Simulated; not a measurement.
## O on Pb(110): change of the work function

Wanted: Δφ(θ) for O/Pb(110), starting from the longbridge site.

Program: an electronic-structure code. Level of theory: plane-wave DFT, PBE, built-in PAW, in the first sound run; inputs show where later runs differ. Results are calculated unless marked as measured.

**1. The starting structure**

The cell holds 5 atoms: 5 Pb. Cell: a = 4.950 Å, b = 3.500 Å, c = 25.000 Å, α = 90.0°, β = 90.0°, γ = 90.0°. Vacuum lies along c.

Structure file:

```cif
data_structure
_symmetry_space_group_name_H-M 'P 1'
_symmetry_Int_Tables_number 1
_cell_length_a 4.9500
_cell_length_b 3.5002
_cell_length_c 25.0004
_cell_angle_alpha 90.000
_cell_angle_beta 90.000
_cell_angle_gamma 90.000
_cell_volume 433.15
loop_
_atom_site_label
_atom_site_type_symbol
_atom_site_fract_x
_atom_site_fract_y
_atom_site_fract_z
_atom_site_occupancy
Pb1 Pb 0.00000 0.00000 0.35999 1
Pb2 Pb 0.50000 0.50000 0.43000 1
Pb3 Pb 0.00000 0.00000 0.50000 1
Pb4 Pb 0.50000 0.50000 0.57000 1
Pb5 Pb 0.00000 0.00000 0.64001 1
```

**2. The clean slab**

The bare slab comes first, as the zero from which every change is counted. The two lowest layers are held at bulk places and the upper ones relax. The dipole correction removes the false field that a one-sided slab makes across the periodic vacuum, so each face gets a flat vacuum level of its own.

input.yaml reads:

```yaml
crystal:
  lattice:
    - [4.95, 0.0, 0.0]
    - [0.0, 3.5001785669, 0.0]
    - [0.0, 0.0, 25.0003571337]
  atoms:
    - { symbol: Pb, position: [0.0, 0.0, 0.3599948573] }
    - { symbol: Pb, position: [0.5, 0.5, 0.4299974287] }
    - { symbol: Pb, position: [0.0, 0.0, 0.5] }
    - { symbol: Pb, position: [0.5, 0.5, 0.5700025713] }
    - { symbol: Pb, position: [0.0, 0.0, 0.6400051427] }
kpoints:
  mp_grid: { grid: [6, 9, 1] }
hamiltonian:
  xc: pbe
scf:
  occupations: { method: fermi_dirac, width: 0.1 }
  convergence: { dr2_threshold: 1.0e-08 }
efield:
  axis: 3
  dipole_correction: true
  ramp_position: 0.97
  ramp_width: 0.06
relax:
  f_tol: 0.02
  max_steps: 60
  constraints: [{ sites: [0, 1] }]
output:
  write_potential: true
  write_density: true
  volumetric_format: npy
```

On the command line:

```sh
$ dft run input.yaml --threads 4 --pin off --max-ram 12288MiB --backend cpu --events-out ev --progress --plain --runs-dir out
```

Numbers of over 12 decimals in the logs are rounded to 6 here.

The log of the run:

```text
Engine: dft, aarch64-unknown-linux-gnu
Pseudopotentials: kind: paw
Pseudopotential: Pb, paw, valence charge 14, recommended cutoff 420 eV (normal), Pb.paw
Functional definition: PBE
  parameter kappa = 0.804
  parameter beta = 0.066725
  exchange = pbe_x(kappa = kappa, mu = beta*pi^2/3)
  correlation = pbe_c(beta = beta)
Crystal: 5 atoms, lattice volume = 433.153 Å³
Basis set: ecut = 420 eV, 8469 PW (Γ), exchange–correlation on 72×48×360 points (8 copies of the dense FFT grid, shifted against one another)
Bands: 42, of which v1, the nominal top of the filled ones, is band 35 counted from 1 (34 counted from 0)
Symmetry: 4 space group operations
k-points: 20 of 54
Non-local potential: Pb, projectors of the file, l = 0: 2, l = 1: 2, l = 2: 2, l = 3: 2
PAW form: soft (Blöchl's): semilocal exchange-correlation on the pseudo side does not see the compensation charge
PAW one-centre angular grid: Pb, 590 points (default); XC on 64 Gauss nodes
Initial density: superposition of atomic densities (neutral atoms: chi_scale 0, normalization atom), corrected by the library's trained network
Initial wavefunctions: pseudopotential atomic-orbital guess
Functional: x = pbe(κ = 0.804, μ = 0.219515), c = pbe(β = 0.066725)
SCF iter   1: F=—  HF=-59531.308527 eV  |F-HF|=—  |Δ(HF+E_count)|=         —  Δρ=9.04e-4  dr2=2.51e-2  ethr=1.77e-3  p=0.000 e·Å  D=8.96e-15 V/Å  ΔV_dip=-0.00 eV  dr2_dipole=5.36e-8  V_vac-E_F(+/−)=3.57/3.57 eV  ⟨swp⟩=8.7  Hψ=3744  notcnv=0
efield: sawtooth ramp at fractional position 0.9700 (set: `efield.ramp_position`, or a place that a band, a saddle search or an elastic batch's reference lends), width 0.0600; the density the first Hamiltonian is built on has a dipole p = 0.000 e·Å; the dipole correction subtracts the counter field D = 8.96e-15 V/Å, which shifts the + side's vacuum level by -0.00 eV against the − side's; the planar-averaged density in the ramp window peaks in size at 7.3e-6 e/Å³
preconditioner: auto → LDOS  [metal: Δε(μ)=0.038 eV  Ē_g=15.531 eV  σ=0.100 eV  W_gap=0.09  n_scr=56 (ndim 8)  ℏωp=14.9 eV  f_vac=0.580  D(μ)=3.91/eV (n_scr^D=12)  β→1.0]
SCF iter   2: F=—  HF=-59531.309536 eV  |F-HF|=—  |Δ(HF+E_count)|=   1.01e-3  Δρ=3.46e-4  dr2=5.80e-4  ethr=3.58e-5  p=-0.000 e·Å  D=-2.64e-6 V/Å  ΔV_dip=0.00 eV  dr2_dipole=4.47e-8  V_vac-E_F(+/−)=3.64/3.64 eV  ⟨swp⟩=3.3  Hψ=1795  notcnv=0  defer=1
SCF iter   3: F=—  HF=-59531.309758 eV  |F-HF|=—  |Δ(HF+E_count)|=   2.22e-4  Δρ=2.55e-4  dr2=4.81e-4  ethr=8.28e-7  p=-0.000 e·Å  D=-9.42e-7 V/Å  ΔV_dip=0.00 eV  dr2_dipole=8.87e-10  V_vac-E_F(+/−)=3.66/3.66 eV  ⟨swp⟩=2.2  Hψ=1591  notcnv=0  defer=1
SCF iter   4: F=—  HF=-59531.309639 eV  |F-HF|=—  |Δ(HF+E_count)|=   1.19e-4  Δρ=4.75e-5  dr2=1.80e-5  ethr=6.87e-7  p=-0.000 e·Å  D=-5.70e-7 V/Å  ΔV_dip=0.00 eV  dr2_dipole=1.05e-9  V_vac-E_F(+/−)=3.67/3.67 eV  ⟨swp⟩=2.0  Hψ=1535  notcnv=0  defer=1
SCF iter   5: F=—  HF=-59531.309632 eV  |F-HF|=—  |Δ(HF+E_count)|=   6.63e-6  Δρ=1.89e-5  dr2=2.06e-6  ethr=2.58e-8  p=0.000 e·Å  D=2.22e-7 V/Å  ΔV_dip=-0.00 eV  dr2_dipole=5.69e-13  V_vac-E_F(+/−)=3.67/3.67 eV  ⟨swp⟩=2.0  Hψ=1539  notcnv=0  defer=1
SCF iter   6: F=—  HF=-59531.309660 eV  |F-HF|=—  |Δ(HF+E_count)|=   2.79e-5  Δρ=4.54e-6  dr2=2.53e-7  ethr=2.95e-9  p=0.000 e·Å  D=1.64e-7 V/Å  ΔV_dip=-0.00 eV  dr2_dipole=3.57e-12  V_vac-E_F(+/−)=3.67/3.67 eV  ⟨swp⟩=2.0  Hψ=1545  notcnv=0  defer=1
SCF iter   7: F=—  HF=-59531.309660 eV  |F-HF|=—  |Δ(HF+E_count)|=   1.06e-7  Δρ=1.02e-6  dr2=1.09e-8  ethr=3.62e-10  p=0.000 e·Å  D=4.84e-8 V/Å  ΔV_dip=-0.00 eV  dr2_dipole=1.59e-13  V_vac-E_F(+/−)=3.67/3.67 eV  ⟨swp⟩=2.9  Hψ=1638  notcnv=0  defer=1
SCF iter   8: F=-59531.309660 eV  HF=-59531.309660 eV  |F-HF|=4.37e-11  |Δ(HF+E_count)|=   1.26e-8  Δρ=2.81e-7  dr2=5.90e-10  ethr=1.43e-11  p=0.000 e·Å  D=8.51e-9 V/Å  ΔV_dip=-0.00 eV  dr2_dipole=3.32e-15  V_vac-E_F(+/−)=3.67/3.67 eV  ⟨swp⟩=9.2  Hψ=5533  notcnv=0
SCF 1 converged in 8 iterations: F = -59531.309660 eV  dr2 = 5.90e-10
  greatest PAW one-centre occupation: 0.979 electrons in one spin orbital (limit 2), on the Pb atom at site 4 (counted from 0), in its partial waves of l = 2
relax step   1: F+E_penalty+E_count = -59531.30966026 eV  Δ(F+E_penalty+E_count) = +0.000e0 eV  max|allowed force component| = 3.240e-1 eV/Å  Δτ_max = 0.0000 Å  (8 SCF iters, accepted)
Initial density: handed on by an earlier stage of this run
Initial wavefunctions: those handed on with the density
iter 1 solved again at ethr=1.41e-5 eV; its pass at ethr=3.10e-3 eV (dr2=9.86e-3 eV) is discarded
SCF iter   1: F=—  HF=-59531.335035 eV  |F-HF|=—  |Δ(HF+E_count)|=         —  Δρ=5.66e-4  dr2=1.09e-2  ethr=1.41e-5  p=0.000 e·Å  D=8.07e-8 V/Å  ΔV_dip=-0.00 eV  dr2_dipole=3.39e-3  V_vac-E_F(+/−)=3.68/3.68 eV  ⟨swp⟩=2.0  Hψ=2994  notcnv=0  defer=2
efield: sawtooth ramp at fractional position 0.9700 (set: `efield.ramp_position`, or a place that a band, a saddle search or an elastic batch's reference lends), width 0.0600; the density the first Hamiltonian is built on has a dipole p = 0.000 e·Å; the dipole correction subtracts the counter field D = 8.07e-8 V/Å, which shifts the + side's vacuum level by -0.00 eV against the − side's; the planar-averaged density in the ramp window peaks in size at 4.5e-7 e/Å³
preconditioner: auto → LDOS  [metal: Δε(μ)=0.011 eV  Ē_g=15.551 eV  σ=0.100 eV  W_gap=0.03  n_scr=56 (ndim 8)  ℏωp=14.9 eV  f_vac=0.581  D(μ)=3.94/eV (n_scr^D=12)  β→1.0]
SCF iter   2: F=—  HF=-59531.334228 eV  |F-HF|=—  |Δ(HF+E_count)|=   8.07e-4  Δρ=1.55e-4  dr2=8.50e-4  ethr=1.41e-5  p=-0.002 e·Å  D=-8.05e-4 V/Å  ΔV_dip=0.02 eV  dr2_dipole=2.88e-4  V_vac-E_F(+/−)=3.69/3.67 eV  ⟨swp⟩=1.5  Hψ=848  notcnv=0  defer=2
SCF iter   3: F=—  HF=-59531.334272 eV  |F-HF|=—  |Δ(HF+E_count)|=   4.33e-5  Δρ=1.08e-4  dr2=7.84e-5  ethr=1.21e-6  p=-0.002 e·Å  D=-8.61e-4 V/Å  ΔV_dip=0.02 eV  dr2_dipole=7.25e-6  V_vac-E_F(+/−)=3.69/3.67 eV  ⟨swp⟩=3.0  Hψ=1617  notcnv=0  defer=2
SCF iter   4: F=—  HF=-59531.334250 eV  |F-HF|=—  |Δ(HF+E_count)|=   2.20e-5  Δρ=2.41e-5  dr2=8.84e-6  ethr=1.12e-7  p=-0.002 e·Å  D=-8.13e-4 V/Å  ΔV_dip=0.02 eV  dr2_dipole=1.20e-6  V_vac-E_F(+/−)=3.69/3.67 eV  ⟨swp⟩=2.0  Hψ=1539  notcnv=0  defer=2
SCF iter   5: F=—  HF=-59531.334281 eV  |F-HF|=—  |Δ(HF+E_count)|=   3.18e-5  Δρ=5.79e-6  dr2=4.61e-7  ethr=1.26e-8  p=-0.002 e·Å  D=-7.61e-4 V/Å  ΔV_dip=0.02 eV  dr2_dipole=3.38e-9  V_vac-E_F(+/−)=3.69/3.67 eV  ⟨swp⟩=2.9  Hψ=1583  notcnv=0  defer=2
SCF iter   6: F=—  HF=-59531.334281 eV  |F-HF|=—  |Δ(HF+E_count)|=   7.40e-8  Δρ=2.87e-6  dr2=6.06e-8  ethr=6.59e-10  p=-0.002 e·Å  D=-7.18e-4 V/Å  ΔV_dip=0.02 eV  dr2_dipole=4.79e-9  V_vac-E_F(+/−)=3.69/3.67 eV  ⟨swp⟩=2.8  Hψ=1572  notcnv=0  defer=2
SCF iter   7: F=-59531.334281 eV  HF=-59531.334281 eV  |F-HF|=3.74e-9  |Δ(HF+E_count)|=   2.82e-9  Δρ=5.51e-7  dr2=2.33e-9  ethr=1.43e-11  p=-0.002 e·Å  D=-7.02e-4 V/Å  ΔV_dip=0.02 eV  dr2_dipole=3.54e-10  V_vac-E_F(+/−)=3.69/3.67 eV  ⟨swp⟩=9.9  Hψ=6214  notcnv=0
SCF 2 converged in 7 iterations: F = -59531.334281 eV  dr2 = 2.33e-9
  greatest PAW one-centre occupation: 0.979 electrons in one spin orbital (limit 2), on the Pb atom at site 0 (counted from 0), in its partial waves of l = 2
relax step   2: F+E_penalty+E_count = -59531.33428150 eV  Δ(F+E_penalty+E_count) = -2.462e-2 eV  max|allowed force component| = 9.831e-2 eV/Å  Δτ_max = 0.1002 Å  (7 SCF iters, accepted)
SCF iter   1: F=—  HF=-59531.337286 eV  |F-HF|=—  |Δ(HF+E_count)|=         —  Δρ=2.97e-4  dr2=9.08e-4  ethr=3.44e-5  p=-0.002 e·Å  D=-7.02e-4 V/Å  ΔV_dip=0.02 eV  dr2_dipole=2.04e-4  V_vac-E_F(+/−)=3.69/3.68 eV  ⟨swp⟩=3.8  Hψ=2238  notcnv=0  defer=3
efield: sawtooth ramp at fractional position 0.9700 (set: `efield.ramp_position`, or a place that a band, a saddle search or an elastic batch's reference lends), width 0.0600; the density the first Hamiltonian is built on has a dipole p = -0.002 e·Å; the dipole correction subtracts the counter field D = -7.02e-4 V/Å, which shifts the + side's vacuum level by +0.02 eV against the − side's; the planar-averaged density in the ramp window peaks in size at 5.2e-7 e/Å³
preconditioner: auto → LDOS  [metal: Δε(μ)=0.014 eV  Ē_g=15.566 eV  σ=0.100 eV  W_gap=0.03  n_scr=56 (ndim 8)  ℏωp=14.9 eV  f_vac=0.582  D(μ)=3.95/eV (n_scr^D=12)  β→1.0]
SCF iter   2: F=—  HF=-59531.337177 eV  |F-HF|=—  |Δ(HF+E_count)|=   1.09e-4  Δρ=8.02e-5  dr2=5.76e-5  ethr=1.30e-6  p=-0.003 e·Å  D=-1.13e-3 V/Å  ΔV_dip=0.03 eV  dr2_dipole=3.45e-6  V_vac-E_F(+/−)=3.70/3.67 eV  ⟨swp⟩=2.0  Hψ=1201  notcnv=0  defer=3
SCF iter   3: F=—  HF=-59531.337190 eV  |F-HF|=—  |Δ(HF+E_count)|=   1.26e-5  Δρ=4.85e-5  dr2=1.71e-5  ethr=8.23e-8  p=-0.003 e·Å  D=-1.15e-3 V/Å  ΔV_dip=0.03 eV  dr2_dipole=2.49e-7  V_vac-E_F(+/−)=3.70/3.67 eV  ⟨swp⟩=2.0  Hψ=1555  notcnv=0  defer=3
SCF iter   4: F=—  HF=-59531.337192 eV  |F-HF|=—  |Δ(HF+E_count)|=   2.30e-6  Δρ=1.69e-5  dr2=1.97e-6  ethr=2.44e-8  p=-0.003 e·Å  D=-1.13e-3 V/Å  ΔV_dip=0.03 eV  dr2_dipole=6.23e-9  V_vac-E_F(+/−)=3.70/3.67 eV  ⟨swp⟩=2.0  Hψ=1550  notcnv=0  defer=3
SCF iter   5: F=—  HF=-59531.337224 eV  |F-HF|=—  |Δ(HF+E_count)|=   3.16e-5  Δρ=3.86e-6  dr2=1.31e-7  ethr=2.81e-9  p=-0.003 e·Å  D=-1.11e-3 V/Å  ΔV_dip=0.03 eV  dr2_dipole=2.23e-8  V_vac-E_F(+/−)=3.70/3.67 eV  ⟨swp⟩=2.0  Hψ=1498  notcnv=0  defer=3
SCF iter   6: F=—  HF=-59531.337224 eV  |F-HF|=—  |Δ(HF+E_count)|=   3.14e-8  Δρ=1.68e-6  dr2=2.43e-8  ethr=1.87e-10  p=-0.003 e·Å  D=-1.09e-3 V/Å  ΔV_dip=0.03 eV  dr2_dipole=2.19e-10  V_vac-E_F(+/−)=3.70/3.67 eV  ⟨swp⟩=2.0  Hψ=1549  notcnv=0  defer=3
SCF iter   7: F=-59531.337224 eV  HF=-59531.337224 eV  |F-HF|=1.80e-9  |Δ(HF+E_count)|=   5.62e-9  Δρ=3.54e-7  dr2=1.12e-9  ethr=1.43e-11  p=-0.003 e·Å  D=-1.09e-3 V/Å  ΔV_dip=0.03 eV  dr2_dipole=1.92e-10  V_vac-E_F(+/−)=3.70/3.67 eV  ⟨swp⟩=9.5  Hψ=5708  notcnv=0
SCF 3 converged in 7 iterations: F = -59531.337224 eV  dr2 = 1.12e-9
relax step   3: F+E_penalty+E_count = -59531.33722378 eV  Δ(F+E_penalty+E_count) = -2.942e-3 eV  max|allowed force component| = 1.296e-2 eV/Å  Δτ_max = 0.0374 Å  (7 SCF iters, accepted)
NSCF: frozen V_eff on 20 k-points
the band table was solved once a step of the walk had ended and its energy, with any forces and stress, was formed, with the checks that follow a solve (4236 applications of the Hamiltonian). They found nothing against the state; the energy, forces and stress were not computed again (output.eigenvalues in the input reference)
WARN: The output density's exchange-correlation potential varies sharply where the density is thin. Do not read a vacuum level from v_tot or v_xc, or from such a field of the output density. On a cell that repeats whose density bears no net charge and no dipole along the vacuum's axis use v_es (v_loc + v_h of the components); under efield.dipole_correction with no amplitude use v_es + v_field, which holds any externa [...]
SCF converged after 7 iterations
Free energy (F): -59531.337224 eV
Harris-Foulkes:  -59531.337224 eV  (|F-HF|=1.80e-9)
Internal energy: -59531.217608 eV  (E = F + TS)
E sigma→0 (E₀):  -59531.277416 eV
Entropy (-TS):   -0.119615 eV (-23.923 meV/atom)
Fermi energy:    1.449110 eV
Dipole field:    D = -0.001073 V/Å  (p = -0.002570 e·Å, saw-weighted, corrected)
Work function:   Φ+ = 3.6981 eV   Φ− = 3.6713 eV
Levels:          The Fermi level and band energies are counted from a zero that moves with the ramp; work functions are not
--- Per-component energies (eV) ---
  E_band       = -846.001258
  E_kinetic    = 1441.341269
  E_local      = -50659.056200  (includes V_loc(G=0)·N_el)
  E_nonlocal   = 1747.590114
  E_hartree    = 24478.520930
  E_xc         = -1101.375292
  E_vxc        = -658.990617  (∫ρ·V_xc dr)
  E_paw        = -52027.904077  (= ΣΔE_a)
  E_vpaw       = -1673.925556  (= ΣTr[D̂ρ^β])
  E_aug_tail   = 0.000243  (compensation charges beyond the density's cutoff)
  E_efield     = 0.000001  (sawtooth field / dipole correction)
  E_vefield    = 0.001088  (∫n·V_field dr)
  E_ewald      = 16589.665404
  E_smearing   = -0.119615  (= −TS)
  E_closure    = 0.000000  (closes the sum)
  Σ components = -59531.337224   (vs F -59531.337224, Δ=0.00e0)
--- Forces (eV/Å), atoms counted from 1 ---
  atom   1  Pb     0.00000000     0.00000000     0.22668086
  atom   2  Pb     0.00000000     0.00000000    -0.22507630
  atom   3  Pb     0.00000000     0.00000000    -0.01295983
  atom   4  Pb     0.00000000     0.00000000     0.00259873
  atom   5  Pb     0.00000000     0.00000000     0.00875680
  max |Σ_I F_I| component: 2.61e-7 eV/Å
--- Band table (eV; the first three rows and the last of 20) ---
  k-point 0: bands = [... 31 lower, -0.0954, 0.0669, 0.5492, 1.9367, 2.0225, 2.2347, 3.9987, 4.3182, ... 3 higher]
  k-point 1: bands = [... 31 lower, 0.0817, 0.1172, 0.6413, 1.9788, 2.1630, 2.3799, 2.7503, 3.7768, ... 3 higher]
  k-point 2: bands = [... 31 lower, 0.0167, 0.5267, 0.6002, 1.1348, 2.0372, 2.1432, 2.5579, 2.8464, ... 3 higher]
  k-point 19: bands = [... 31 lower, -2.0262, -1.0827, -0.9651, 0.2260, 0.8160, 0.8752, 2.4011, 2.8905, ... 3 higher]
--- Relaxed structure (3 steps of the walk, 3 accepted, 0 SCFs on fresh bases) ---
  F+E_penalty+E_count = -59531.33722378 eV   max|allowed force component| = 1.296e-2 eV/Å
  atoms:
    - { symbol: Pb, position: [0.0, 0.0, 0.359995] }
    - { symbol: Pb, position: [0.5, 0.5, 0.429997] }
    - { symbol: Pb, position: [0.0, 0.0, 0.500185] }
    - { symbol: Pb, position: [0.5, 0.5, 0.575207] }
    - { symbol: Pb, position: [0.0, 0.0, 0.637503] }
```

Run time: 31 s. Hardware: 4 threads of Arm Neoverse V1, shared host; peak memory 0.83 GiB.

The steps of the relaxation:

```csv
step,energy less that of the first step (eV),largest force component (eV/Å)
1,0.0000,0.3240
2,-0.0246,0.0983
3,-0.0276,0.0130
```

The run keeps the 4 symmetry operations that it works with, so distortions that break them were not tested.

The atoms that moved most (Å):

```csv
atom,dx,dy,dz,length
Pb4,0.000,0.000,0.130,0.130
Pb5,0.000,0.000,-0.063,0.063
```

Final coordinates:

```xyz
5
Lattice="4.9500 0.0000 0.0000 0.0000 3.5002 0.0000 0.0000 0.0000 25.0004" Properties=species:S:1:pos:R:3
Pb    0.0000    0.0000    9.0000
Pb    2.4750    1.7501   10.7501
Pb    0.0000    0.0000   12.5048
Pb    2.4750    1.7501   14.3804
Pb    0.0000    0.0000   15.9378
```

Numbers from this step:

| Quantity | Value |
| --- | --- |
| energy at zero smearing | -59531.2774 eV |
| work function, upper face | 3.698 eV |
| work function, lower face | 3.671 eV |
| dipole along the normal | -0.002570 e·Å |
| step between the vacuum levels | 0.02684 eV |

Running mean over 1.75 Å of the planar mean; the ramp of the sawtooth is left out. Electron's electrostatic potential energy less the Fermi level against z:

z (Å), electron's electrostatic potential energy less the Fermi level (eV) and a bar from the least value:
```
      3.5       3.67 ##############################
      4.0       3.67 ##############################
      4.5       3.67 ##############################
      5.0       3.67 ##############################
      5.5       3.66 ##############################
      6.0       3.63 ##############################
      6.5       3.53 ##############################
      7.0       3.22 #############################
      7.5       2.09 #########################
      8.0      -0.32 ##################
      8.5      -2.93 ##########
      9.0      -4.77 #####
      9.5      -5.33 ###
     10.0      -5.44 ###
     10.5      -5.45 ###
     11.0      -5.45 ###
     11.5      -5.47 ###
     12.0      -5.47 ###
     12.5      -5.33 ###
     13.0      -4.96 ####
     13.5      -4.88 #####
     14.0      -5.13 ####
     14.5      -6.00 #
     15.0      -6.43 
     15.5      -6.25 #
     16.0      -5.09 ####
     16.5      -2.71 ###########
     17.0       0.01 ###################
     17.5       2.34 ##########################
     18.0       3.31 #############################
     18.5       3.58 ##############################
     19.0       3.66 ##############################
     19.5       3.69 ##############################
     20.0       3.69 ##############################
     20.5       3.70 ##############################
     21.0       3.70 ##############################
     21.5       3.70 ##############################
```

The relaxation took 3 steps and lowered the energy by 0.028 eV; the largest force on the free atoms ends at 0.013 eV/Å.

The work function of the upper face is 3.70 eV.

(Continued in part 2 of 5.)

[Logs are printed without paths, hosts, clocks, repeated set-up lines and the standing remarks that a program may print on its own settings, such as how far it seeks lower states.]

[Hosts, paths, dates, database ids (printed as entryN), source tags and the programs' standing remarks are cut or masked in the printed files.]

[Maps of the electrostatic potential energy from the program leave out the sawtooth potential of an applied field or a dipole correction, so their vacuum need not be flat; planar profiles and work functions include it.]
